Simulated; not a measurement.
# F-CC-F chair bilayer (AA) in a perpendicular field

Wanted: the out-of-plane response of the F-CC-F chair bilayer (AA). A positive field points along +c.

Method: plane-wave DFT, PBE-D4, built-in PAW, in the first sound run; inputs show where later runs differ.

## (1) The starting structure

The cell holds 8 atoms: 4 F and 4 C. Cell: a = 2.508 Å, b = 2.508 Å, c = 49.033 Å, α = 90.0°, β = 90.0°, γ = 120.0°. Regions: layer 1: F-CC-F chair, 4 atoms (2 F and 2 C); layer 2: F-CC-F chair, 4 atoms (2 F and 2 C). Vacuum lies along c.

Coordinates:

```cif
data_structure
_symmetry_space_group_name_H-M 'P 1'
_symmetry_Int_Tables_number 1
_cell_length_a 2.5080
_cell_length_b 2.5080
_cell_length_c 49.0333
_cell_angle_alpha 90.000
_cell_angle_beta 90.000
_cell_angle_gamma 120.000
_cell_volume 267.10
loop_
_atom_site_label
_atom_site_type_symbol
_atom_site_fract_x
_atom_site_fract_y
_atom_site_fract_z
_atom_site_occupancy
F1 F 0.66667 0.33333 0.40789 1
C2 C 0.66667 0.33333 0.43501 1
C3 C 0.33333 0.66667 0.44534 1
F4 F 0.33333 0.66667 0.47247 1
F5 F 0.66667 0.33333 0.52753 1
C6 C 0.66667 0.33333 0.55466 1
C7 C 0.33333 0.66667 0.56499 1
F8 F 0.33333 0.66667 0.59211 1
```

## (2) Relaxation

The starting cell is a guess, so the in-plane lattice and the atoms are relaxed first, with the slab cut off from its images along the normal.

Contents of input.yaml:

```yaml
crystal:
  lattice:
    - [2.508, 0.0, 0.0]
    - [-1.254, 2.1719917127, 0.0]
    - [0.0, 0.0, 49.0333333347]
  atoms:
    - { symbol: F, position: [0.6666666667, 0.3333333333, 0.407885792] }
    - { symbol: C, position: [0.6666666667, 0.3333333333, 0.4350101972] }
    - { symbol: C, position: [0.3333333333, 0.6666666667, 0.4453433039] }
    - { symbol: F, position: [0.3333333333, 0.6666666667, 0.4724677091] }
    - { symbol: F, position: [0.6666666667, 0.3333333333, 0.5275322909] }
    - { symbol: C, position: [0.6666666667, 0.3333333333, 0.5546566961] }
    - { symbol: C, position: [0.3333333333, 0.6666666667, 0.5649898028] }
    - { symbol: F, position: [0.3333333333, 0.6666666667, 0.592114208] }
  periodic: [true, true, false]
kpoints:
  mp_grid: { grid: [18, 18, 1] }
hamiltonian:
  xc: pbe
  dispersion: d4
scf:
  occupations: { method: fermi_dirac, width: 0.05 }
  convergence: { dr2_threshold: 1.0e-09 }
relax:
  f_tol: 0.004
  max_steps: 90
  cell: {}
output:
  write_potential: true
  write_density: true
  volumetric_format: npy
```

Launch:

```
$ dft run input.yaml --threads 4 --pin off --max-ram 6144MiB --backend cpu --events-out ev --progress --plain --runs-dir out
```

The runs that follow: single point, field 0; atoms held, field 0.05 V/Å; single point, field -0.05 V/Å; single point, field 0.1 V/Å; atoms held, field 0.2 V/Å; single point, field 0.3 V/Å; response, atoms held; field on, atoms free, field 0.1 V/Å; field on, atoms free, field -0.1 V/Å; response, atoms relaxed; same geometry, cutoff 420 eV, functional LDA; same geometry, cutoff 420 eV, functional LDA (run 2); response at this level; same geometry, cutoff 420 eV, functional PBE; same geometry, cutoff 420 eV, functional PBE (run 2); same geometry, cutoff 500 eV, functional r2SCAN; same geometry, cutoff 500 eV, functional r2SCAN (run 2); same geometry, cutoff 420 eV, functional HSE06; same geometry, cutoff 420 eV, functional HSE06 (run 2); the series together. Settings of the main run: cutoff 420 eV, 24×24×1 k-mesh, smearing width 0.02585 eV, 2 layers, stack F-CC-F chair bilayer (AA).

**Question.** What will these runs give for the gap without field; and equivalent conductor thickness, atoms held?

The induced dipole equals that of a perfect conductor 6.89 Å thick, while the outer atoms lie 9.16 Å apart; an out-of-plane ε follows only once a thickness t is chosen, by 1 − 1/ε = 6.89 Å / t. The gap goes from 3.09 eV to 2.45 eV at 0.3 V/Å. In a field the lowest empty level of a wide-gap layer can be a state in the vacuum, whose place depends on the cell. Letting the atoms follow the field adds 0.34 Å to the equivalent conductor thickness: the ionic part of the response.

| Quantity | Value |
| --- | --- |
| gap without field | 3.09 eV |
| ionisation energy, upper face | 7.69 eV |
| electron affinity, upper face | 4.60 eV |
| equivalent conductor thickness, atoms held | 6.89 Å |
| equivalent conductor thickness, atoms relaxed | 7.23 Å |
| equivalent conductor thickness, LDA | 6.91 Å |
| equivalent conductor thickness, PBE | 6.89 Å |
| equivalent conductor thickness, r2SCAN | 6.80 Å |
| equivalent conductor thickness, HSE06 | 6.73 Å |

With the field reversed the gap is 3.02 eV at -0.05 V/Å. Semilocal functionals give gaps that are too small, and excitons are not included.

Wall times in the study that this comes from, which may hold more runs than are used here (CF, 8 atoms), all on 4 threads of AMD EPYC 9R45 (Zen 5), shared host:

| run | level | k-mesh | cutoff | runs | wall time |
| --- | --- | --- | --- | --- | --- |
| cell relaxation | PBE-D4 | 18×18×1 | 420 eV | 1 | 23 s |
| SCF, bands and DOS | PBE-D4 | 24×24×1 | 420 eV | 2 | 17 to 18 s each |
| SCF and bands | PBE-D4 | 24×24×1 | 420 eV | 4 | 4.9 to 5 s each |
| relaxation of atoms | PBE-D4 | 18×18×1 | 420 eV | 2 | 4.6 to 4.8 s each |
| SCF | LDA | 12×12×1 | 420 eV | 2 | 1.4 s each |
| SCF | PBE | 12×12×1 | 420 eV | 2 | 1.2 to 1.4 s each |
| SCF | r2SCAN | 12×12×1 | 500 eV | 2 | 3.2 s each |
| SCF | HSE06 | 12×12×1 | 420 eV | 2 | 27 s each |

[Logs are printed without paths, hosts, clocks, repeated set-up lines and the standing remarks that a program may print on its own settings, such as how far it seeks lower states.]

[Hosts, paths, dates, database ids (printed as entryN), source tags and the programs' standing remarks are cut or masked in the printed files.]

[Maps of the electrostatic potential energy from the program leave out the sawtooth potential of an applied field or a dipole correction, so their vacuum need not be flat; planar profiles and work functions include it.]
